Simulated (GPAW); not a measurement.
## Ni K ELNES/XANES of ZnNi (Pm-3m) from DFT

Aim: the near-edge shape at the Ni K edge of ZnNi (Pm-3m), and what the core hole does to it.

Method: X-ray absorption from dipole matrix elements to empty bands, plane-wave PAW LDA, in GPAW 26.7.0.

The database entry behind the starting cell is an old determination (1936), so it need not match the best structure at ambient conditions.

**1. The structure**

It takes space group Pm-3m (No. 221, cubic). The conventional cell has a = 2.908 Å, b = 2.908 Å, c = 2.908 Å, α = 90.00°, β = 90.00°, γ = 90.00°. Nearest to Zn lie 8 Ni at 2.52 Å. Nearest to Ni lie 8 Zn at 2.52 Å. Farther neighbours are not listed.

As a file:

```cif
data_structure
_symmetry_space_group_name_H-M 'P 1'
_symmetry_Int_Tables_number 1
_cell_length_a 2.9083
_cell_length_b 2.9083
_cell_length_c 2.9083
_cell_angle_alpha 90.000
_cell_angle_beta 90.000
_cell_angle_gamma 90.000
_cell_volume 24.60
loop_
_atom_site_label
_atom_site_type_symbol
_atom_site_fract_x
_atom_site_fract_y
_atom_site_fract_z
_atom_site_occupancy
Zn1 Zn 0.50000 0.50000 0.50000 1
Ni2 Ni 0.00000 0.00000 0.00000 1
```

**2. Ground state of the crystal**

A plain self-consistent run shows whether there is a gap and which moments survive; both decide the set-up of the core-hole run.

The input, scf.py:

```python
import numpy as np
from ase import Atoms
from ase.parallel import parprint, paropen
from gpaw import GPAW, PW, FermiDirac, Mixer, MixerDif, setup_paths
from gpaw.test import gen
setup_paths.insert(0, '.')
gen('Ni', name='nch1s', xcname='LDA', corehole=(1, 0, 0), write_xml=True)
from gpaw.mpi import world
world.barrier()

atoms = Atoms('ZnNi',
    cell=[[2.9083, 0, 0],
     [0, 2.9083, 0],
     [0, 0, 2.9083]],
    scaled_positions=[[0.5, 0.5, 0.5],
     [0, 0, 0]],
    magmoms=[0.0, 2.0],
    pbc=True)
atoms.calc = calc = GPAW(legacy_gpaw=True, mode=PW(430, force_complex_dtype=True), xc='LDA', setups={1: 'nch1s'},
    kpts={'size': (9, 9, 9), 'gamma': True}, occupations=FermiDirac(0.05),
    charge=0, mixer=MixerDif(0.05, 8, 50), maxiter=150,
    convergence={'density': 0.0001, 'eigenstates': 1e-6}, txt='scf.txt')
energy = atoms.get_potential_energy() + calc.get_reference_energy()
ef = calc.get_fermi_level()
out = dict(energy=energy, fermi=ef, forces=atoms.get_forces().tolist(), magmoms=atoms.get_magnetic_moments().tolist())
parprint(f'all-electron energy {energy:.4f} eV, Fermi level {ef:.4f} eV')
ev = np.array([[calc.get_eigenvalues(k, s) for k in range(len(calc.get_ibz_k_points()))] for s in range(calc.get_number_of_spins())])
out['homo'], out['lumo'], out['counts'] = ev[ev < ef].max(), ev[ev > ef].min(), sorted(set((ev < ef).sum((0, 2)).tolist()))
out['filled'] = (ev[:, 0] < ef).sum(1).tolist()
import json
with paropen('out.json', 'w') as f:
    json.dump(out, f)
```

Run with:

```sh
OMP_NUM_THREADS=1 mpirun -n 4 gpaw python scf.py
```

Numbers of over 12 decimals in the logs are rounded to 6 here.

Log:

```text
Input parameters:
  convergence: {density: 0.0001,
                eigenstates: 1e-06}
  kpts: {gamma: True,
         size: (9, 9, 9)}
  maxiter: 150
  mixer: {backend: pulay,
          beta: 0.05,
          method: difference,
          nmaxold: 8,
          weight: 50}
  mode: {ecut: 430.0,
         force_complex_dtype: True,
         name: pw}
  occupations: {fixmagmom: False,
                name: fermi-dirac,
                width: 0.05}
  setups: {1: nch1s}

Initialize ...

[... PAW data sets ...]

Reference energy: -90088.497574  # eV

Spin-polarized calculation.
Initial magnetic moment: 2.000000

[... convergence settings ...]
Symmetries present (total): 48
  [... symmetry matrices ...]

729 k-points: 9 x 9 x 9 Monkhorst-Pack grid
35 k-points in the irreducible part of the Brillouin zone
       k-points in crystal coordinates                weights
   0:     0.00000000    0.00000000    0.00000000          1/729
   1:     0.11111111    0.00000000    0.00000000          6/729
   2:     0.11111111    0.11111111    0.00000000         12/729
   3:     0.11111111    0.11111111    0.11111111          8/729
   4:     0.22222222    0.00000000    0.00000000          6/729
   5:     0.22222222    0.11111111    0.00000000         24/729
   6:     0.22222222    0.11111111    0.11111111         24/729
   7:     0.22222222    0.22222222    0.00000000         12/729
   8:     0.22222222    0.22222222    0.11111111         24/729
   9:     0.22222222    0.22222222    0.22222222          8/729
          ...
  34:     0.44444444    0.44444444    0.44444444          8/729

Wave functions: Plane wave expansion
  Cutoff energy: 430.000 eV
  Number of coefficients (min, max): 478, 513
  Pulay-stress correction: 0.000000 eV/Ang^3 (de/decut=0.000000)
  Using FFTW library
  Wavefunction extrapolation:
    Improved wavefunction reuse through dual PAW basis

Occupation numbers: Fermi-Dirac:
  width: 0.0500  # eV

Eigensolver
   Davidson(niter=2)

Densities:
  Coarse grid: 14*14*14 grid
  Fine grid: 28*28*28 grid
  Total Charge: 0.000000

Density mixing:
  Method: difference
  Backend: pulay
  Linear mixing parameter: 0.05
  old densities: 8
  Width of damping distribution: 1.1
  Damping of long wavelength oscillations: 50

[... Hamiltonian set-up ...]
Number of atoms: 2
Number of atomic orbitals: 21
Number of bands in calculation: 21
Number of valence electrons: 28
Bands to converge: occupied

... initialized

Initializing position-dependent things.

Density initialized from atomic densities
Creating initial wave functions:
  21 bands from LCAO basis set

Positions:
   0 Zn     1.454150    1.454150    1.454150    ( 0.0000,  0.0000,  0.0000)
   1 Ni     0.000000    0.000000    0.000000    ( 0.0000,  0.0000,  2.0000)

Unit cell:
           periodic     x           y           z      points  spacing
  1. axis:    yes    2.908300    0.000000    0.000000    14     0.2077
  2. axis:    yes    0.000000    2.908300    0.000000    14     0.2077
  3. axis:    yes    0.000000    0.000000    2.908300    14     0.2077

  Lengths:   2.908300   2.908300   2.908300
  Angles:   90.000000  90.000000  90.000000

Effective grid spacing dv^(1/3) = 0.2077

iter:   1   -11.393927                   +2.0012
iter:   2   -11.338657   -0.72  -1.61    +0.8181
iter:   3   -10.855944   -1.23  -1.74    +0.2345
iter:   4   -10.878662   -2.19  -1.71    +0.2004
iter:   5   -10.943838   -1.48  -1.92    +0.1605
iter:   6   -10.855704   -2.62  -2.44    +0.1455
iter:   7   -10.808777   -2.02  -2.04    +0.1250
iter:   8   -10.810870   -3.78  -2.56    +0.1081
iter:   9   -10.816816c  -3.77  -2.51    +0.0926
iter:  10   -10.796771   -2.79  -2.65    +0.0970
iter:  11   -10.796700   -4.54  -3.58    +0.1044
iter:  12   -10.796899c  -5.10  -3.69    +0.0563
iter:  13   -10.797302c  -4.63  -3.61    +0.0247
iter:  14   -10.796914c  -4.86  -3.50    -0.0094
iter:  15   -10.796890c  -5.73  -3.74    -0.0098
iter:  16   -10.796891c  -7.49c -4.31c   -0.0087

Converged after 16 iterations.

Dipole moment: (0.000000, 0.000000, -0.000000) |e|*Ang

Total magnetic moment: (0.000000, 0.000000, -0.008734)
Local magnetic moments:
   0 Zn ( 0.000000,  0.000000,  0.000080)
   1 Ni ( 0.000000,  0.000000, -0.009008)

Energy contributions relative to reference atoms: (reference = -90088.497574)

Kinetic:         +1.492015
Potential:       +1.990539
External:        +0.000000
XC:             -14.336452
Entropy (-ST):   -0.012486
Local:           +0.063250
SIC:             +0.000000
--------------------------
Free energy:    -10.803134
Extrapolated:   -10.796891

Spin contamination: 0.000361 electrons
Showing only first 2 kpts
                      Up                     Down
 Kpt  Band  Eigenvalues  Occupancy  Eigenvalues  Occupancy
  0    12      6.40151    1.00000      6.39482    1.00000
  0    13      6.40151    1.00000      6.39482    1.00000
  0    14     14.28700    0.00000     14.28638    0.00000
  0    15     14.28700    0.00000     14.28638    0.00000

  1    12      6.29526    1.00000      6.28867    1.00000
  1    13      6.39294    1.00000      6.38625    1.00000
  1    14     12.61139    0.00000     12.60998    0.00000
  1    15     14.66759    0.00000     14.66687    0.00000

Fermi level: 7.28933

No gap
No difference between direct/indirect transitions

Forces in eV/Ang:
  0 Zn    0.00000    0.00000    0.00000
  1 Ni    0.00000    0.00000    0.00000
Scalar-relativistic atomic LDA calculation for Ni (Nickel, Z=28)
Core hole in 1s state (1s occupation: 2.0)
600 radial gridpoints.
|------------------------------------------------|
|------------------------------------------------|
[... the atom generator's iteration count ...]

Energy contributions:
-------------------------
Kinetic:    +1537.751258
XC:           -60.699976
Potential:  -2994.820198
-------------------------
Total:      -1517.768916

state      eigenvalue         ekin         rmax
-----------------------------------------------
1s^2.0 :  -301.035028   388.934024        0.035
2s^2.0 :   -35.997604    72.392377        0.205
2p^6.0 :   -31.023259    70.728959        0.165
3s^2.0 :    -4.059448    15.962886        0.640
3p^6.0 :    -2.618967    14.035345        0.646
3d^8.0 :    -0.335915     8.991402        0.627
4s^2.0 :    -0.215280     1.327822        2.220
4p^0.0 :    -0.049170     0.563687        3.144
-----------------------------------------------
(units: Bohr and Hartree)

Generating PAW setup
Kinetic energy of the core from tauc = 1391.507298035217
Cutoffs:
rc(s)=2.200
rc(p)=2.280
rc(d)=2.150
rc(vbar)=2.220
rc(comp)=2.180
rc(nct)=2.280

Kinetic energy of the core states: 1378.952329
Charge: 0.0
Core electrons: 12.0
Valence electrons: 16.0
Pseudo-core charge: 0.043714
Shape function alpha=2.104
Pseudo-electron charge 4.284307
state    eigenvalue         norm
--------------------------------
4s(2) :    -0.215280     1.060160
*s    :     0.784720
3p(6) :    -2.618967     0.052480
4p(0) :    -0.049170     1.003908
3d(8) :    -0.335915     0.225674
*d    :     0.664085
--------------------------------

Diagonalizing with gridspacing h=0.050

state   all-electron     PAW
-------------------------------
4s:      -0.215280    -0.215531
3p:      -2.618967    -2.619713
3d:      -0.335915    -0.336667
*f:                    0.071842
-------------------------------
all-electron energy -90099.2945 eV, Fermi level 7.2893 eV
```

Wall time 8.4 s (4 MPI ranks of AMD EPYC 7R13 (Zen 3), shared host); peak memory 0.19 GiB.

The mesh shows no gap, so the system is treated as a metal and the core electron is put at the Fermi level (neutral cell).

**3. Spectrum without a core hole, Ni atom 2**

Without a hole the spectrum is the empty density of states of the right symmetry on the absorber, weighted by matrix elements. It needs only the small cell and serves as the baseline. The data set with a hole of occupation 0 only carries the core orbital.

The absorber has 8 Zn at 2.52 Å and 6 Ni at 2.91 Å (cube and octahedron, as in bcc, site symmetry m-3m).

The input, xas.py:

```python
import numpy as np
from ase import Atoms
from ase.parallel import parprint, paropen
from gpaw import GPAW, PW, FermiDirac, Mixer, MixerDif, setup_paths
from gpaw.test import gen
setup_paths.insert(0, '.')
gen('Ni', name='nch1s', xcname='LDA', corehole=(1, 0, 0), write_xml=True)
from gpaw.mpi import world
world.barrier()

atoms = Atoms('ZnNi',
    cell=[[2.9083, 0, 0],
     [0, 2.9083, 0],
     [0, 0, 2.9083]],
    scaled_positions=[[0.5, 0.5, 0.5],
     [0, 0, 0]],
    magmoms=[0.0, 2.0],
    pbc=True)
atoms.calc = calc = GPAW(legacy_gpaw=True, mode=PW(430, force_complex_dtype=True), xc='LDA', setups={1: 'nch1s'},
    kpts={'size': (12, 12, 12), 'gamma': True}, occupations=FermiDirac(0.1),
    charge=0, mixer=MixerDif(0.05, 8, 50), maxiter=150,
    convergence={'density': 0.0001, 'eigenstates': 1e-6}, txt='scf.txt')
energy = atoms.get_potential_energy() + calc.get_reference_energy()
ef = calc.get_fermi_level()
out = dict(energy=energy, fermi=ef, forces=atoms.get_forces().tolist(), magmoms=atoms.get_magnetic_moments().tolist())
parprint(f'all-electron energy {energy:.4f} eV, Fermi level {ef:.4f} eV')
ev = np.array([[calc.get_eigenvalues(k, s) for k in range(len(calc.get_ibz_k_points()))] for s in range(calc.get_number_of_spins())])
out['homo'], out['lumo'], out['counts'] = ev[ev < ef].max(), ev[ev > ef].min(), sorted(set((ev < ef).sum((0, 2)).tolist()))
out['filled'] = (ev[:, 0] < ef).sum(1).tolist()

from ase.units import Ha
from gpaw.xas import dipole_matrix_elements
nb = int(calc.get_number_of_electrons() / 2) + 23
top = nb
nscf = calc.fixed_density(kpts={'size': (9, 9, 9), 'gamma': True},
    convergence={'eigenstates': 1.0}, txt='nscf.txt')
nscf.diagonalize_full_hamiltonian(nbands=nb)
cell = atoms.cell.array
ops = [cell.T @ U.T @ np.linalg.inv(cell.T) for U in nscf.wfs.kd.symmetry.op_scc]
E = np.arange(-25, 34, 0.1)
fwhm = np.interp(E, [4, 25], [1.44, 3.5])
Y, X, zero, highest = 0, 0, 1e9, 1e9
for spin in range(nscf.get_number_of_spins()):
    wfs = nscf.wfs
    mine = wfs.bd.get_slice()  # this rank's bands
    A = dipole_matrix_elements(wfs.setups[1])
    eps = np.zeros((wfs.kd.nibzkpts, nb))
    d = np.zeros((3, A.shape[1], wfs.kd.nibzkpts, nb), complex)
    for kpt in wfs.kpt_u:
        if kpt.s == spin and 1 in kpt.P_ani:
            eps[kpt.k, mine] = kpt.eps_n * Ha
            d[:, :, kpt.k, mine] = (kpt.weight * wfs.nspins / 2) ** 0.5 * np.inner(A, kpt.P_ani[1])
    world.sum(eps)
    world.sum(d)
    T = np.einsum('amkn,bmkn->abkn', d, d.conj()).real
    T = sum(np.einsum('ai,ijkn,bj->abkn', R, T, R) for R in ops) / len(ops)
    empty = eps > ef
    zero, highest = min(zero, eps[empty].min()), min(highest, eps[:, top - 1].min())
    lines = [(eps, T, empty)] if spin == 0 else lines + [(eps, T, empty)]
for eps, T, empty in lines:
    f = np.einsum('aakn->akn', T).reshape(3, -1)
    x = eps.ravel() - zero
    w = np.interp(x, E, fwhm) / 2.35482
    g = np.exp(-0.5 * ((E[:, None] - x) / w) ** 2) / (w * (2 * np.pi) ** 0.5)
    Y = Y + (f * empty.ravel()) @ g.T
    X = X + (f * ~empty.ravel()) @ g.T
out.update(E=E.round(2).tolist(), xas=Y.tolist(), xes=X.tolist(), zero=zero, valid=highest - zero, nk=len(eps), nb=nb)
for i in range(0, len(E), 10):
    parprint(f'{E[i]:7.2f}', *(f'{v:10.3e}' for v in Y[:, i]))
import json
with paropen('out.json', 'w') as f:
    json.dump(out, f)
```

Run with:

```sh
OMP_NUM_THREADS=1 mpirun -n 4 gpaw python xas.py
```

Log:

```text
Input parameters:
  convergence: {density: 0.0001,
                eigenstates: 1e-06}
  kpts: {gamma: True,
         size: (12, 12, 12)}
  maxiter: 150
  mixer: {backend: pulay,
          beta: 0.05,
          method: difference,
          nmaxold: 8,
          weight: 50}
  mode: {ecut: 430.0,
         force_complex_dtype: True,
         name: pw}
  occupations: {fixmagmom: False,
                name: fermi-dirac,
[...]
4s:      -0.215280    -0.215531
3p:      -2.618967    -2.619713
3d:      -0.335915    -0.336667
*f:                    0.071842
-------------------------------
all-electron energy -90099.3034 eV, Fermi level 7.3028 eV
 -25.00 4.274e-254 4.274e-254 4.274e-254
 -24.00 2.398e-244 2.398e-244 2.398e-244
 -23.00 8.597e-235 8.597e-235 8.597e-235
 -22.00 1.971e-225 1.971e-225 1.971e-225
[...]
32.00  3.732e-07  3.732e-07  3.732e-07
  33.00  4.007e-07  4.007e-07  4.007e-07
[key lines of the parts left out:]
Converged after 14 iterations.
Dipole moment: (0.000000, 0.000000, -0.000000) |e|*Ang
Free energy:    -10.822829
Fermi level: 7.30283
```

It took 14 s on 4 MPI ranks; peak memory 0.24 GiB.

The Ni K spectrum, Ni atom 2, no core hole (energy from the lowest empty level; intensity scaled to a mean of 1 over the first 20 eV):

```csv
E (eV),intensity
-2.0,0.00
-1.5,0.01
-1.0,0.04
-0.5,0.13
0.0,0.30
0.5,0.46
1.0,0.56
1.5,0.53
2.0,0.45
2.5,0.44
3.0,0.44
3.5,0.44
4.0,0.49
4.5,0.59
5.0,0.70
5.5,0.78
6.0,0.84
6.5,0.89
7.0,0.90
7.5,0.89
8.0,0.91
8.5,0.97
9.0,1.00
9.5,0.98
10.0,0.95
10.5,0.95
11.0,0.99
11.5,1.03
12.0,1.04
12.5,1.03
13.0,1.06
13.5,1.14
14.0,1.25
14.5,1.36
15.0,1.46
15.5,1.56
16.0,1.65
16.5,1.72
17.0,1.74
17.5,1.67
18.0,1.55
18.5,1.41
19.0,1.27
19.5,1.17
20.0,1.07
20.5,0.97
21.0,0.88
21.5,0.80
22.0,0.76
22.5,0.76
23.0,0.79
23.5,0.84
24.0,0.89
24.5,0.93
25.0,0.96
25.5,0.98
26.0,0.99
26.5,0.99
27.0,0.98
27.5,0.98
28.0,0.97
28.5,0.98
29.0,0.98
29.5,0.99
30.0,0.99
30.5,1.00
31.0,1.00
31.5,1.01
32.0,1.03
```

Main maxima below 30 eV (height): 1.1 eV (0.56), 9.0 eV (1.00) and 16.8 eV (1.74). A K edge sees empty p states, which here mix into the lowest empty bands, so that weight starts at the zero.

The same matrix elements for filled bands give the Ni K emission of Ni atom 2 (ground-state approximation; energy from the lowest empty level, largest value 1):

```csv
E (eV),emission
-24.00,0.00
-23.25,0.00
-22.50,0.00
-21.75,0.00
-21.00,0.00
-20.25,0.00
-19.50,0.00
-18.75,0.00
-18.00,0.00
-17.25,0.00
-16.50,0.00
-15.75,0.00
-15.00,0.00
-14.25,0.00
-13.50,0.00
-12.75,0.00
-12.00,0.00
-11.25,0.00
-10.50,0.00
-9.75,0.03
-9.00,0.12
-8.25,0.38
-7.50,0.70
-6.75,0.59
-6.00,0.43
-5.25,0.52
-4.50,0.61
-3.75,0.62
-3.00,0.79
-2.25,0.99
-1.50,0.85
-0.75,0.56
0.00,0.28
0.75,0.06
1.50,0.00
2.25,0.00
3.00,0.00
```

Emission maxima: -7.4 eV (0.72) and -2.2 eV (1.00).

**4. Reference energy of the supercell**

The photon energy needs a difference of total energies, so the cell and mesh of the coming hole run are first run without a hole.

Changes to scf.py since step 2:

```diff
@@ -10,12 +10,26 @@
 
-atoms = Atoms('ZnNi',
-    cell=[[2.9083, 0, 0],
-     [0, 2.9083, 0],
-     [0, 0, 2.9083]],
-    scaled_positions=[[0.5, 0.5, 0.5],
-     [0, 0, 0]],
-    magmoms=[0.0, 2.0],
+atoms = Atoms('Zn8Ni8',
+    cell=[[5.8166, 0, 0],
+     [0, 5.8166, 0],
+     [0, 0, 5.8166]],
+    scaled_positions=[[0.25, 0.25, 0.25],
+     [0.25, 0.25, 0.75],
+     [0.25, 0.75, 0.25],
+     [0.75, 0.25, 0.25],
+     [0.25, 0.75, 0.75],
+     [0.75, 0.25, 0.75],
+     [0.75, 0.75, 0.25],
+     [0.75, 0.75, 0.75],
+     [0, 0, 0],
+     [0, 0, 0.5],
+     [0, 0.5, 0],
+     [0.5, 0, 0],
+     [0, 0.5, 0.5],
+     [0.5, 0, 0.5],
+     [0.5, 0.5, 0],
+     [0.5, 0.5, 0.5]],
+    magmoms=[0.0, 0.0, 0.0, 0.0, 0.0, 0.0, 0.0, 0.0, 2.0, 2.0, 2.0, 2.0, 2.0, 2.0, 2.0, 2.0],
     pbc=True)
-atoms.calc = calc = GPAW(legacy_gpaw=True, mode=PW(430, force_complex_dtype=True), xc='LDA', setups={1: 'nch1s'},
-    kpts={'size': (9, 9, 9), 'gamma': True}, occupations=FermiDirac(0.05),
+atoms.calc = calc = GPAW(legacy_gpaw=True, mode=PW(430, force_complex_dtype=True), xc='LDA', setups={8: 'nch1s'},
+    kpts={'size': (4, 4, 4), 'gamma': True}, occupations=FermiDirac(0.1),
     charge=0, mixer=MixerDif(0.05, 8, 50), maxiter=150,
```

Run with:

```sh
OMP_NUM_THREADS=1 mpirun -n 4 gpaw python scf.py
```

Log:

```text
Input parameters:
  convergence: {density: 0.0001,
                eigenstates: 1e-06}
  kpts: {gamma: True,
         size: (4, 4, 4)}
  maxiter: 150
  mixer: {backend: pulay,
          beta: 0.05,
          method: difference,
          nmaxold: 8,
          weight: 50}
  mode: {ecut: 430.0,
         force_complex_dtype: True,
         name: pw}
  occupations: {fixmagmom: False,
                name: fermi-dirac,
[...]
*s    :     0.784720
3p(6) :    -2.618967     0.052480
4p(0) :    -0.049170     1.003908
3d(8) :    -0.335915     0.225674
*d    :     0.664085
--------------------------------

Diagonalizing with gridspacing h=0.050

state   all-electron     PAW
-------------------------------
4s:      -0.215280    -0.215531
3p:      -2.618967    -2.619713
3d:      -0.335915    -0.336667
*f:                    0.071842
-------------------------------
all-electron energy -720794.4326 eV, Fermi level 7.2464 eV
[key lines of the parts left out:]
Converged after 17 iterations.
Dipole moment: (-0.000000, -0.000000, 0.000000) |e|*Ang
Free energy:    -86.598528
Fermi level: 7.24643
```

Elapsed: 89 s, on 4 MPI ranks; peak memory 0.39 GiB; 5.9 min of CPU time.

Reference energy: -720794.433 eV with the cores included.

[end of part 1 of 2]

[Banner, clock and machine lines of the logs are left out without a mark of their own.]

[Logs are printed without paths, hosts, clocks, repeated set-up lines and the standing remarks that a program may print on its own settings, such as how far it seeks lower states.]

[Hosts, paths, dates, database ids (printed as entryN), source tags and the programs' standing remarks are cut or masked in the printed files.]

[Lists of maxima count a maximum above −3 eV only where it reaches 4 % of the highest in the window and stands out from its surroundings by 2 % of it (1.5 % where it reaches 55 %); shoulders and weaker maxima are passed over, and of the rest the first, up to two pre-edge ones and the few strongest are named.]
